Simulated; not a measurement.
# Band gap of Al2Se3 (alpha (ferroelectric) quintuple layer) from density functionals to GW, part 2 of 2

Wanted: a ladder of band gaps for Al2Se3 (alpha (ferroelectric) quintuple layer), cheapest first.

Density functionals, hybrids and G0W0, plane waves, PAW. Known limits of the many-body steps: not at the basis limit; coarse mesh for a sheet; no spin-orbit coupling.

So far. Step 4 (HSE06 on the 6×6×1 mesh): The gap stands +0.71 eV against PBE. Step 5 (PBE0 on the 6×6×1 mesh): The gap stands +1.39 eV against PBE.

In doubt: masses and optical values from hybrid runs of this build are listed as unsure (step 7), which bears on the screening that GW takes from such a start.

### 6. G0W0@PBE, 6×6×1 mesh, 528 empty bands, screening to 65 eV, PAW set soft_1 files

Now the one-shot GW correction: screening in the RPA, then the self-energy of the levels asked for. This step takes PAW set soft_1 files.

This step: G0W0 on PBE, plane waves, PAW; PAW set soft_1.

Input file input.yaml:

```yaml
crystal:
  lattice:
    - [3.7897032775, 0.0, 0.0]
    - [-1.8948516388, 3.2819793111, 0.0]
    - [0.0, 0.0, 35.7]
  atoms:
    - { symbol: Se, position: [0.0, 0.0, 0.587686756] }
    - { symbol: Al, position: [0.3333333333, 0.6666666667, 0.5559933346] }
    - { symbol: Se, position: [0.3333333333, 0.6666666667, 0.490792555] }
    - { symbol: Al, position: [0.6666666667, 0.3333333333, 0.4464901811] }
    - { symbol: Se, position: [0.0, 0.0, 0.412313244] }
  periodic: [true, true, false]
kpoints:
  mp_grid: { grid: [6, 6, 1] }
hamiltonian:
  xc: pbe
  pseudopotentials: { kind: paw, paw: { folder: soft_1 } }
scf:
  occupations: { method: fixed }
  convergence: { dr2_threshold: 1.0e-10 }
gw:
  n_empty_bands: 528
  ecut_chi: 65.0
  qp_bands: [v2, c2]
  qp_kpoints: band_edges
  screening: { model: contour_deformation }
```

Started as:

```bash
$ dft run input.yaml --threads 4 --pin off --max-ram 17510MiB --backend cpu --events-out ev --progress --plain --runs-dir out
```

Numbers of over 12 decimals in the logs are rounded to 6 here.

Output:

```text
[...]
Crystal: 5 atoms, lattice volume = 444.027 Å³
Basis set: ecut = 420 eV, 8687 PW (Γ)
Bands: 33, of which v1, the nominal top of the filled ones, is band 27 counted from 1 (26 counted from 0)
Symmetry: 6 space group operations
[...]
k-points: 7 of 36 (time reversal used)
[...]
1    29     -2.1682    -7.7001    -3.5891   -11.9718  0.7733    -1.4755    -1.4857  root
[...]
6    26     -7.5078   -16.7191     2.1404   -13.8469  0.7339    -8.2567    -8.2395  root
     6    27     -5.9436   -16.8305     1.9481   -14.1531  0.7471    -6.6864    -6.6728  root
     6    28     -3.3623    -6.5218    -3.3734   -10.4175  0.7806    -2.8353    -2.8400  root
     6    29     -2.3643    -8.1669    -3.5898   -12.5262  0.7720    -1.5817    -1.5949  root
[key lines of the parts left out:]
SCF converged after 13 iterations
Free energy (F): -17486.375425 eV
Fermi energy:    -5.627555 eV
```

Run time: 9.8 min. Hardware: 4 threads of Arm Neoverse V1, shared host; peak memory 6.3 GiB.

This step gave:

```
bands summed                                 : 555
plane waves in the screening matrix          : 557
G0W0 gap on the mesh                         : 2.928 eV
k of the valence top                         : 0, 0.1667, 0
k of the conduction bottom                   : 0, -0.5, 0
starting gap on the mesh                     : 1.702 eV
least direct G0W0 gap on the computed points : 3.226 eV
```

The gap on the mesh goes from 1.70 eV to 2.93 eV, a correction of +1.23 eV. Between the two edge states, bare exchange in place of the xc potential would open the gap by 6.26 eV, and correlation takes back 5.03 eV.

### 7. G0W0@HSE06, 6×6×1 mesh, 245 empty bands, screening to 39 eV, PAW set soft_1 files

One-shot GW remembers its start. Another functional's orbitals and levels show by how much. Bands and cutoff are not those of the step before, so part of the change comes from them.

This step: G0W0 on HSE06, plane waves, PAW; PAW set soft_1.

Changes to input.yaml since step 6:

```diff
@@ -15,3 +15,3 @@
 hamiltonian:
-  xc: pbe
+  xc: hse06
   pseudopotentials: { kind: paw, paw: { folder: soft_1 } }
@@ -19,6 +19,5 @@
   occupations: { method: fixed }
-  convergence: { dr2_threshold: 1.0e-10 }
 gw:
-  n_empty_bands: 528
-  ecut_chi: 65.0
+  n_empty_bands: 245
+  ecut_chi: 39.0
   qp_bands: [v2, c2]
```

Output:

```text
[...]
Crystal: 5 atoms, lattice volume = 444.027 Å³
Basis set: ecut = 420 eV, 8687 PW (Γ)
Bands: 33, of which v1, the nominal top of the filled ones, is band 27 counted from 1 (26 counted from 0)
Symmetry: 6 space group operations
[...]
k-points: 7 of 36 (time reversal used)
[...]
1    28     -2.7032    -7.7813    -3.1239   -11.6854  0.8133    -1.9149    -1.9231  root
     1    29     -1.8599    -7.2183    -3.1921   -11.1305  0.8090    -1.1322    -1.1397  root
[...]
6    26     -8.1954   -16.7682     2.0962   -14.5303  0.7766    -8.3374    -8.3370  root
     6    27     -6.5500   -16.8728     1.9697   -14.7680  0.7866    -6.6855    -6.6851  root
     6    28     -3.1922    -6.2116    -3.0817    -9.8910  0.8121    -2.5902    -2.5945  root
     6    29     -2.0627    -7.8199    -3.1851   -11.8164  0.8069    -1.2418    -1.2513  root
[key lines of the parts left out:]
Free energy (F): -17491.975813 eV
Fermi energy:    -6.195309 eV
```

It took 8.1 min on 4 threads; peak memory 6.5 GiB.

Numbers from this step:

* bands summed: 272
* plane waves in the screening matrix: 211
* G0W0 gap on the mesh: 3.111 eV
* k of the valence top: 0, 0.1667, 0
* k of the conduction bottom: 0, -0.5, 0
* starting gap on the mesh: 2.417 eV
* least direct G0W0 gap on the computed points: 3.453 eV

Against the run with 6×6×1 mesh, 528 empty bands, screening to 65 eV, PAW set soft_1 files on PBE, the gap moves by +0.18 eV, while the start moved by +0.71 eV.

### 8. The ladder

Times are wall times on 4 threads of Arm Neoverse V1, shared host, good to a factor of about two. G0W0 rows are gaps on the mesh, lowered by the amount that the mesh misses the start's edges, a rough step that assumes the same correction there, and left as they are where G0W0 moved an edge. Each GW time includes its own self-consistent start, and the row with a band path holds that path's cost.

```csv
level,mesh,"empty bands, cutoff",gap (eV),least direct gap (eV),time
PBE,6×6×1,-,1.69,1.81,8.6 s
PBE+SOC,9×9×1,-,1.64,1.69,87 s
HSE06,6×6×1,-,2.40,2.61,2.6 min
PBE0,6×6×1,-,3.08,3.27,2.4 min
G0W0@PBE,6×6×1,"528, 65 eV",2.92,-,9.8 min
G0W0@HSE06,6×6×1,"245, 39 eV",3.09,-,8.1 min
```

### 9. Results

| Property | Result |
| --- | --- |
| PBE | 1.69 eV |
| PBE+SOC | 1.64 eV |
| HSE06 | 2.40 eV |
| PBE0 | 3.08 eV |
| G0W0@PBE | 2.92 eV (555 bands) |
| G0W0@HSE06 | 3.09 eV (272 bands) |
| how G0W0 is read | gap on the mesh, lowered by the amount that the mesh misses the start's edges, a rough step that assumes the same correction there |
| known limits | not at the basis limit; coarse mesh for a sheet; no spin-orbit coupling |

In words: The lowest rung within 0.25 eV of G0W0@PBE is PBE0 (3.08 eV). Of the functionals, PBE0 lies nearest G0W0@PBE (+0.16 eV), at 0.24 times its time. The G0W0 values span 0.18 eV over their starting points, which themselves span 0.71 eV; the highest and lowest are at different counts of bands, so the spread is not like for like. PBE0 lies 0.68 eV above HSE06, from the long-range exchange that HSE06 screens away. Spin-orbit coupling changes the PBE gap by −0.05 eV; only rows marked SOC hold it. The G0W0 rows differ in bands and cutoff, so their differences hold a basis part of either sign. Bands and cutoff are finite, so the gap is not at the basis limit. The miss can reach some tenths of an eV and take either sign; the mesh is an error of its own. Mesh or cutoff lie under what a gap needs, so these runs test behaviour and cost; their gaps are not to be quoted. The mesh in the plane is coarse for a sheet; gap and any exciton binding can still move on denser ones.

[Paths, hosts, dates, memory and timing lines, banners, echoed tables and standing remarks are left out of the program output.]

[Logs are printed without paths, hosts, clocks, repeated set-up lines and the standing remarks that a program may print on its own settings, such as how far it seeks lower states.]

[Runs of the session that timed out or met a known fault of the program may be left out.]

[Cells called generated may have been cut or substituted from an entry of the Crystallography Open Database or the Materials Project.]

[Hosts, paths, dates, database ids (printed as entryN), source tags and the programs' standing remarks are cut or masked in the printed files.]
